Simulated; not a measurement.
# An H-terminated Ge(111) film of 18 planes: surface electronic structure

How far below the vacuum do the levels of an H-terminated Ge(111) film of 18 planes lie, and where along the normal do they sit?

Main program and level: unnamed code; DFT, PBEsol, plane-wave PAW, scalar-relativistic; PAW set soft_1.

### Step 1. Set-up

The cell holds 20 atoms: 2 H and 18 Ge. Cell: a = 4.001 Å, b = 4.001 Å, c = 44.050 Å, α = 90.0°, β = 90.0°, γ = 60.0°. It derives from Ge. How the cell was made: hydrogen film; 18 atomic planes, hydrogen on both faces; atomic planes: 18. Regions: L1, 1 atom (1 H); L2, 1 atom (1 Ge); L3, 1 atom (1 Ge); mid, 2 atoms (2 Ge); rest, 15 atoms (14 Ge and 1 H). Vacuum lies along c.

### Step 2. Relaxing the atoms

The cut or typed positions aren't at rest, and spectra shift with geometry, so the relaxation comes first. 6 atoms are held to stand for the bulk.

input.yaml reads:

```yaml
crystal:
  lattice:
    - [4.000810168, 0.0, 0.0]
    - [2.000405084, 3.4648032412, 0.0]
    - [0.0, 0.0, 44.0498445404]
  atoms:
    - { symbol: H, position: [0.0, 0.0, 0.84108911] }
    - { symbol: Ge, position: [0.0, 0.0, 0.805901699] }
    - { symbol: Ge, position: [0.666666667, 0.666666667, 0.787362202] }
    - { symbol: Ge, position: [0.666666667, 0.666666667, 0.731743711] }
    - { symbol: Ge, position: [0.333333333, 0.333333333, 0.713204214] }
    - { symbol: Ge, position: [0.333333333, 0.333333333, 0.657585724] }
    - { symbol: Ge, position: [0.0, 0.0, 0.639046227] }
    - { symbol: Ge, position: [0.0, 0.0, 0.583427736] }
    - { symbol: Ge, position: [0.666666667, 0.666666667, 0.564888239] }
    - { symbol: Ge, position: [0.666666667, 0.666666667, 0.509269748] }
    - { symbol: Ge, position: [0.333333333, 0.333333333, 0.490730252] }
    - { symbol: Ge, position: [0.333333333, 0.333333333, 0.435111761] }
    - { symbol: Ge, position: [0.0, 0.0, 0.416572264] }
    - { symbol: Ge, position: [0.0, 0.0, 0.360953773] }
    - { symbol: Ge, position: [0.666666667, 0.666666667, 0.342414276] }
    - { symbol: Ge, position: [0.666666667, 0.666666667, 0.286795786] }
    - { symbol: Ge, position: [0.333333333, 0.333333333, 0.268256289] }
    - { symbol: Ge, position: [0.333333333, 0.333333333, 0.212637798] }
    - { symbol: Ge, position: [0.0, 0.0, 0.194098301] }
    - { symbol: H, position: [0.0, 0.0, 0.15891089] }
kpoints:
  mp_grid: { grid: [6, 6, 1] }
scf:
  occupations: { method: fermi_dirac, width: 0.02 }
  n_extra_bands: 16
hamiltonian:
  xc: pbesol
  pseudopotentials: { kind: paw, paw: { folder: soft_1 }, xc_functional: pbe }
output:
  forces: true
  write_potential: true
  volumetric_format: []
relax:
  f_tol: 0.03
  max_steps: 45
  constraints: [{ sites: [7, 8, 9, 10, 11, 12] }]
```

Launch:

```console
dft run input.yaml --threads 4 --pin off --max-ram 11264MiB --backend cpu --events-out ev --progress --plain --runs-dir out
```

Numbers of over 12 decimals in the logs are rounded to 6 here.

The program printed:

```text
scf.n_extra_bands = 16 over 127 filled bands (N_el = 254.0): the run solves 143 bands
Engine: dft, x86_64-unknown-linux-gnu
Pseudopotentials: kind: paw
Pseudopotential: H, paw, valence charge 1, recommended cutoff 420 eV (normal), soft_1/H.paw
Pseudopotential: Ge, paw, valence charge 14, recommended cutoff 420 eV (normal), soft_1/Ge.paw
Functional definition: PBEsol
  exchange = pbesol_x
  correlation = pbesol_c
Crystal: 20 atoms, lattice volume = 610.620 Å³
Basis set: ecut = 420 eV, 12015 PW (Γ), exchange–correlation on 54×54×600 points (8 copies of the dense FFT grid, shifted against one another)
Bands: 143, of which v1, the nominal top of the filled ones, is band 127 counted from 1 (126 counted from 0)
Symmetry: 12 space group operations
Space group: P-3m1 (ITA 164), of the structure as read, at distance tolerance 8.5e-5 Å
k-points: 7 of 36
Non-local potential: H, projectors of the file, l = 0: 2, l = 1: 1
Non-local potential: Ge, projectors of the file, l = 0: 2, l = 1: 2, l = 2: 3, l = 3: 1
PAW form: soft (Blöchl's): semilocal exchange-correlation on the pseudo side does not see the compensation charge
PAW frozen core: Ge, regenerated for the run's functional, and the local potential with it (the file was generated under x = pbe(κ = 0.804, μ = 0.219515), c = pbe(β = 0.066725))
PAW one-centre angular grid: H, 110 points (default); XC on 64 Gauss nodes
PAW one-centre angular grid: Ge, 590 points (default); XC on 64 Gauss nodes
Initial density: superposition of atomic densities (neutral atoms: chi_scale 0, normalization atom)
Initial wavefunctions: pseudopotential atomic-orbital guess
Functional: x = pbesol(κ = 0.804, μ = 0.123457), c = pbesol(β = 0.046)
iter 1 solved again at ethr=2.11e-3 eV; its pass at ethr=3.10e-3 eV (dr2=5.37e0 eV) is discarded
SCF iter   1: F=—  HF=-76594.640499 eV  |F-HF|=—  |Δ(HF+E_count)|=         —  Δρ=3.28e-2  dr2=5.38e0  ethr=2.11e-3  ⟨swp⟩=1.3  Hψ=4890  notcnv=0
preconditioner: auto → Resta (q_TF=auto, 2.357 Å⁻¹)  ε∞=2.3  [insulator: Δε(μ)=0.278 eV  Ē_g=21.370 eV  σ=0.020 eV  W_gap=1.00  n_scr=158 (ndim 8)  ℏωp=23.9 eV  f_vac=0.303  D(μ)=0.01/eV (n_scr^D=0)  ε∞_Penn≈2.3  vacuum switching on, ρ_ref=3.3e-2 e/Å³]
SCF iter   2: F=—  HF=-76593.869945 eV  |F-HF|=—  |Δ(HF+E_count)|=   7.71e-1  Δρ=1.79e-2  dr2=1.69e0  ethr=2.11e-3  ⟨swp⟩=2.9  Hψ=1187  notcnv=0
SCF iter   3: F=—  HF=-76594.013243 eV  |F-HF|=—  |Δ(HF+E_count)|=   1.43e-1  Δρ=4.63e-3  dr2=8.26e0  ethr=6.65e-4  ⟨swp⟩=3.0  Hψ=1833  notcnv=0  defer=68  recentre
SCF iter   4: F=—  HF=-76593.573568 eV  |F-HF|=—  |Δ(HF+E_count)|=   4.40e-1  Δρ=1.97e-3  dr2=3.00e-1  ethr=6.65e-4  ⟨swp⟩=2.4  Hψ=1264  notcnv=0  defer=56
SCF iter   5: F=—  HF=-76593.562855 eV  |F-HF|=—  |Δ(HF+E_count)|=   1.07e-2  Δρ=1.34e-3  dr2=2.13e-2  ethr=1.18e-4  ⟨swp⟩=2.3  Hψ=1214  notcnv=0  defer=58
SCF iter   6: F=—  HF=-76593.563656 eV  |F-HF|=—  |Δ(HF+E_count)|=   8.01e-4  Δρ=6.59e-4  dr2=2.01e-3  ethr=8.40e-6  ⟨swp⟩=2.0  Hψ=1122  notcnv=0  defer=58
SCF iter   7: F=—  HF=-76593.565072 eV  |F-HF|=—  |Δ(HF+E_count)|=   1.42e-3  Δρ=1.75e-4  dr2=6.72e-4  ethr=7.93e-7  ⟨swp⟩=2.0  Hψ=1200  notcnv=0  defer=58
SCF iter   8: F=—  HF=-76593.565111 eV  |F-HF|=—  |Δ(HF+E_count)|=   3.86e-5  Δρ=8.40e-5  dr2=1.23e-4  ethr=2.65e-7  ⟨swp⟩=2.0  Hψ=1103  notcnv=0  defer=58
SCF iter   9: F=-76593.565114 eV  HF=-76593.565115 eV  |F-HF|=1.35e-6  |Δ(HF+E_count)|=   4.11e-6  Δρ=2.26e-5  dr2=4.86e-6  ethr=8.86e-9  ⟨swp⟩=9.7  Hψ=7585  notcnv=0
SCF 1 converged in 9 iterations: F = -76593.565114 eV  dr2 = 4.86e-6
  greatest PAW one-centre occupation: 0.998 electrons in one spin orbital (limit 2), on the Ge atom at site 18 (counted from 0), in its partial waves of l = 2
relax step   1: F+E_penalty+E_count = -76593.56511376 eV  Δ(F+E_penalty+E_count) = +0.000e0 eV  max|allowed force component| = 2.698e-1 eV/Å  Δτ_max = 0.0000 Å  (9 SCF iters, dr2 threshold 2.25e-5 eV, accepted)
Initial density: handed on by an earlier stage of this run
Initial wavefunctions: those handed on with the density
iter 1 solved again at ethr=8.13e-6 eV; its pass at ethr=3.10e-3 eV (dr2=2.07e-2 eV) is discarded
SCF iter   1: F=—  HF=-76593.575358 eV  |F-HF|=—  |Δ(HF+E_count)|=         —  Δρ=2.09e-3  dr2=2.00e-2  ethr=8.13e-6  ⟨swp⟩=2.4  Hψ=2796  notcnv=0  defer=52
preconditioner: auto → LDOS  [insulator: Δε(μ)=0.190 eV  Ē_g=21.500 eV  σ=0.020 eV  W_gap=0.98  n_scr=158 (ndim 8)  ℏωp=23.9 eV  f_vac=0.320  D(μ)=0.07/eV (n_scr^D=2)  ε∞_Penn≈2.2  β→1.0]
SCF iter   2: F=—  HF=-76593.579140 eV  |F-HF|=—  |Δ(HF+E_count)|=   3.78e-3  Δρ=8.68e-4  dr2=5.22e-2  ethr=7.89e-6  ⟨swp⟩=3.3  Hψ=1954  notcnv=0  defer=52  recentre
SCF iter   3: F=—  HF=-76593.573978 eV  |F-HF|=—  |Δ(HF+E_count)|=   5.16e-3  Δρ=9.12e-4  dr2=1.63e-2  ethr=7.89e-6  ⟨swp⟩=3.3  Hψ=1419  notcnv=0  defer=52
SCF iter   4: F=—  HF=-76593.571735 eV  |F-HF|=—  |Δ(HF+E_count)|=   2.24e-3  Δρ=7.70e-5  dr2=3.52e-5  ethr=6.43e-6  ⟨swp⟩=2.1  Hψ=1184  notcnv=0  defer=52
SCF iter   5: F=—  HF=-76593.571603 eV  |F-HF|=—  |Δ(HF+E_count)|=   1.32e-4  Δρ=2.09e-5  dr2=4.35e-6  ethr=1.79e-9  ⟨swp⟩=11.3  Hψ=9397  notcnv=0
SCF iter   6: F=-76593.571603 eV  HF=-76593.571603 eV  |F-HF|=5.70e-7  |Δ(HF+E_count)|=   1.17e-7  Δρ=9.53e-6  dr2=9.87e-7  ethr=1.71e-9  ⟨swp⟩=8.0  Hψ=7439  notcnv=0
SCF 2 converged in 6 iterations: F = -76593.571603 eV  dr2 = 9.87e-7
relax step   2: F+E_penalty+E_count = -76593.57160264 eV  Δ(F+E_penalty+E_count) = -6.489e-3 eV  max|allowed force component| = 9.706e-2 eV/Å  Δτ_max = 0.0449 Å  (6 SCF iters, dr2 threshold 4.55e-6 eV, accepted)
SCF iter   1: F=—  HF=-76593.574579 eV  |F-HF|=—  |Δ(HF+E_count)|=         —  Δρ=7.15e-4  dr2=2.37e-3  ethr=9.40e-6  ⟨swp⟩=3.0  Hψ=1614  notcnv=0  defer=52
preconditioner: auto → LDOS  [insulator: Δε(μ)=0.190 eV  Ē_g=21.491 eV  σ=0.020 eV  W_gap=0.98  n_scr=158 (ndim 8)  ℏωp=23.9 eV  f_vac=0.320  D(μ)=0.07/eV (n_scr^D=2)  ε∞_Penn≈2.2  β→1.0]
SCF iter   2: F=—  HF=-76593.574918 eV  |F-HF|=—  |Δ(HF+E_count)|=   3.39e-4  Δρ=2.95e-4  dr2=5.68e-3  ethr=9.33e-7  ⟨swp⟩=2.0  Hψ=1512  notcnv=0  defer=52
SCF iter   3: F=—  HF=-76593.574818 eV  |F-HF|=—  |Δ(HF+E_count)|=   1.00e-4  Δρ=2.52e-4  dr2=4.91e-3  ethr=9.33e-7  ⟨swp⟩=2.9  Hψ=1783  notcnv=0  defer=52
SCF iter   4: F=—  HF=-76593.574212 eV  |F-HF|=—  |Δ(HF+E_count)|=   6.05e-4  Δρ=9.62e-5  dr2=7.57e-4  ethr=9.33e-7  ⟨swp⟩=2.0  Hψ=1099  notcnv=0  defer=52
SCF iter   5: F=—  HF=-76593.574116 eV  |F-HF|=—  |Δ(HF+E_count)|=   9.68e-5  Δρ=2.32e-5  dr2=3.96e-5  ethr=2.98e-7  ⟨swp⟩=2.0  Hψ=1087  notcnv=0  defer=52
SCF iter   6: F=—  HF=-76593.573968 eV  |F-HF|=—  |Δ(HF+E_count)|=   1.47e-4  Δρ=3.43e-6  dr2=6.25e-7  ethr=1.56e-8  ⟨swp⟩=2.0  Hψ=1156  notcnv=0  defer=52
SCF iter   7: F=-76593.573968 eV  HF=-76593.573968 eV  |F-HF|=8.30e-8  |Δ(HF+E_count)|=   8.18e-8  Δρ=1.48e-6  dr2=9.14e-8  ethr=3.94e-11  ⟨swp⟩=7.4  Hψ=7026  notcnv=0
SCF 3 converged in 7 iterations: F = -76593.573968 eV  dr2 = 9.14e-8
relax step   3: F+E_penalty+E_count = -76593.57396796 eV  Δ(F+E_penalty+E_count) = -2.365e-3 eV  max|allowed force component| = 4.843e-3 eV/Å  Δτ_max = 0.0156 Å  (7 SCF iters, accepted)
NSCF: frozen V_eff on 7 k-points
the band table was solved once a step of the walk had ended and its energy, with any forces and stress, was formed, with the checks that follow a solve (4394 applications of the Hamiltonian). They found nothing against the state; the energy, forces and stress were not computed again (output.eigenvalues in the input reference)
WARN: The output density's exchange-correlation potential varies sharply where the density is thin. Do not read a vacuum level from v_tot or v_xc, or from such a field of the output density. On a cell that repeats whose density bears no net charge and no dipole along the vacuum's axis use v_es (v_loc + v_h of the components); under efield.dipole_correction with no amplitude use v_es + v_field, which holds any externa [...]
SCF converged after 7 iterations
Free energy (F): -76593.573968 eV
Harris-Foulkes:  -76593.573968 eV  (|F-HF|=8.30e-8)
Internal energy: -76593.573806 eV  (E = F + TS)
E sigma→0 (E₀):  -76593.573887 eV
Entropy (-TS):   -0.000162 eV (-0.008 meV/atom)
Fermi energy:    4.345868 eV
--- Per-component energies (eV) ---
  E_band       = -3770.543592
  E_kinetic    = 1698.006964
  E_local      = -377076.209460  (includes V_loc(G=0)·N_el)
  E_nonlocal   = 3954.858714
  E_hartree    = 187053.922131
  E_xc         = -1295.726385
  E_vxc        = -1193.920118  (∫ρ·V_xc dr)
  E_paw        = -35509.565754  (= ΣΔE_a)
  E_vpaw       = -5261.117902  (= ΣTr[D̂ρ^β])
  E_aug_tail   = -0.001456  (compensation charges beyond the density's cutoff)
  E_ewald      = 144564.618562
  E_core_change = 16.522880  (= ΣΔE_core)
  E_smearing   = -0.000162  (= −TS)
  E_closure    = 0.000000  (closes the sum)
  Σ components = -76593.573968   (vs F -76593.573968, Δ=0.00e0)
--- Forces (eV/Å), atoms counted from 1 ---
  atom   1  H      0.00000000     0.00000000     0.00459631
  atom   2  Ge     0.00000000    -0.00000000    -0.00239827
  atom   3  Ge     0.00000000     0.00000000    -0.00366600
  atom   4  Ge    -0.00000000    -0.00000000     0.00163167
  atom   5  Ge    -0.00000000     0.00000000     0.00082683
  atom   6  Ge     0.00000000    -0.00000000    -0.00190189
  atom   7  Ge    -0.00000000     0.00000000     0.00484302
  atom   8  Ge     0.00000000    -0.00000000     0.00780235
  atom   9  Ge    -0.00000000     0.00000000     0.02695862
  atom  10  Ge     0.00000000    -0.00000000    -0.02424349
  atom  11  Ge    -0.00000000     0.00000000     0.02424349
  atom  12  Ge     0.00000000    -0.00000000    -0.02695862
  atom  13  Ge    -0.00000000     0.00000000    -0.00780235
  atom  14  Ge     0.00000000    -0.00000000    -0.00484302
  atom  15  Ge    -0.00000000     0.00000000     0.00190189
  atom  16  Ge    -0.00000000    -0.00000000    -0.00082683
  atom  17  Ge     0.00000000     0.00000000    -0.00163167
  atom  18  Ge     0.00000000    -0.00000000     0.00366600
  atom  19  Ge    -0.00000000     0.00000000     0.00239827
  atom  20  H      0.00000000    -0.00000000    -0.00459631
  max |Σ_I F_I| component: 3.90e-17 eV/Å
--- Band table (eV; the first three rows and the last of 7) ---
  k-point 0: bands = [... 123 lower, 4.0989, 4.0989, 4.2446, 4.2446, 4.4340, 4.4976, 4.5676, 4.6147, ... 12 higher]
  k-point 1: bands = [... 123 lower, 3.4318, 3.5995, 3.6554, 3.8085, 5.4030, 5.8197, 5.8582, 5.8739, ... 12 higher]
  k-point 2: bands = [... 123 lower, 2.7236, 2.9262, 2.9554, 3.1131, 4.8712, 4.9725, 5.1869, 5.3357, ... 12 higher]
  k-point 6: bands = [... 123 lower, 1.6922, 1.8598, 1.8928, 1.8928, 5.8369, 5.8371, 5.8371, 6.3225, ... 12 higher]
--- Relaxed structure (3 steps of the walk, 3 accepted, 0 SCFs on fresh bases) ---
  F+E_penalty+E_count = -76593.57396796 eV   max|allowed force component| = 4.843e-3 eV/Å
  atoms:
    - { symbol: H, position: [-5.068980260333701e-19, 0, 0.840467] }
    - { symbol: Ge, position: [-5.612101909970792e-19, 0, 0.805213] }
    - { symbol: Ge, position: [0.666667, 0.666667, 0.787462] }
    - { symbol: Ge, position: [0.666667, 0.666667, 0.731963] }
    - { symbol: Ge, position: [0.333333, 0.333333, 0.713395] }
    - { symbol: Ge, position: [0.333333, 0.333333, 0.657716] }
    - { symbol: Ge, position: [0, 0, 0.639143] }
    - { symbol: Ge, position: [0.0, 0.0, 0.583427736] }
    - { symbol: Ge, position: [0.666667, 0.666667, 0.564888] }
    - { symbol: Ge, position: [0.666667, 0.666667, 0.509270] }
    - { symbol: Ge, position: [0.333333, 0.333333, 0.490730252] }
    - { symbol: Ge, position: [0.333333, 0.333333, 0.435112] }
    - { symbol: Ge, position: [0.0, 0.0, 0.416572] }
    - { symbol: Ge, position: [0, 0, 0.360857] }
    - { symbol: Ge, position: [0.666667, 0.666667, 0.342284] }
    - { symbol: Ge, position: [0.666667, 0.666667, 0.286605] }
    - { symbol: Ge, position: [0.333333, 0.333333, 0.268037] }
    - { symbol: Ge, position: [0.333333, 0.333333, 0.212538] }
    - { symbol: Ge, position: [5.612101909970787e-19, 0, 0.194787] }
    - { symbol: H, position: [5.068980260333697e-19, 0, 0.159533] }
```

Elapsed: 24 s, on 4 threads of Intel Xeon Platinum 8375C at 2.90GHz (Ice Lake), shared host; peak memory 2.2 GiB; 93 s of CPU time.

The steps of the relaxation:

| step | energy less that of the first step (eV) | largest force component (eV/Å) |
| --- | --- | --- |
| 1 | 0.0000 | 0.2698 |
| 2 | -0.0065 | 0.0971 |
| 3 | -0.0089 | 0.0048 |

The run keeps the 12 symmetry operations that it works with, so distortions that break them were not tested.

The atoms that moved most (Å):

| atom | dx | dy | dz | length |
| --- | --- | --- | --- | --- |
| Ge2 | 0.000 | 0.000 | -0.030 | 0.030 |
| Ge19 | 0.000 | 0.000 | 0.030 | 0.030 |
| H20 | 0.000 | 0.000 | 0.027 | 0.027 |
| H1 | 0.000 | 0.000 | -0.027 | 0.027 |
| Ge17 | 0.000 | 0.000 | -0.010 | 0.010 |
| Ge4 | 0.000 | 0.000 | 0.010 | 0.010 |
| Ge16 | 0.000 | 0.000 | -0.008 | 0.008 |
| Ge5 | 0.000 | 0.000 | 0.008 | 0.008 |

This step gave:

```
free energy                                                         : -76593.5740 eV
energy at zero smearing                                             : -76593.5739 eV
Fermi energy                                                        : 4.346 eV
symmetry operations                                                 : 12
gap on the k-mesh                                                   : 0.1894 eV
ionisation potential, upper face                                    : 4.207 eV
upper vacuum level less the lowest empty level (Kohn–Sham affinity) : 4.018 eV
ionisation potential, lower face                                    : 4.207 eV
```

The relaxation ends 0.4 meV an atom lower, with a largest force component of 0.0048 eV/Å on the free atoms.

[end of part 1 of 3]

[Logs are printed without paths, hosts, clocks, repeated set-up lines and the standing remarks that a program may print on its own settings, such as how far it seeks lower states.]

[Hosts, paths, dates, database ids (printed as entryN), source tags and the programs' standing remarks are cut or masked in the printed files.]

[Maps of the electrostatic potential energy from the program leave out the sawtooth potential of an applied field or a dipole correction, so their vacuum need not be flat; work functions include it.]
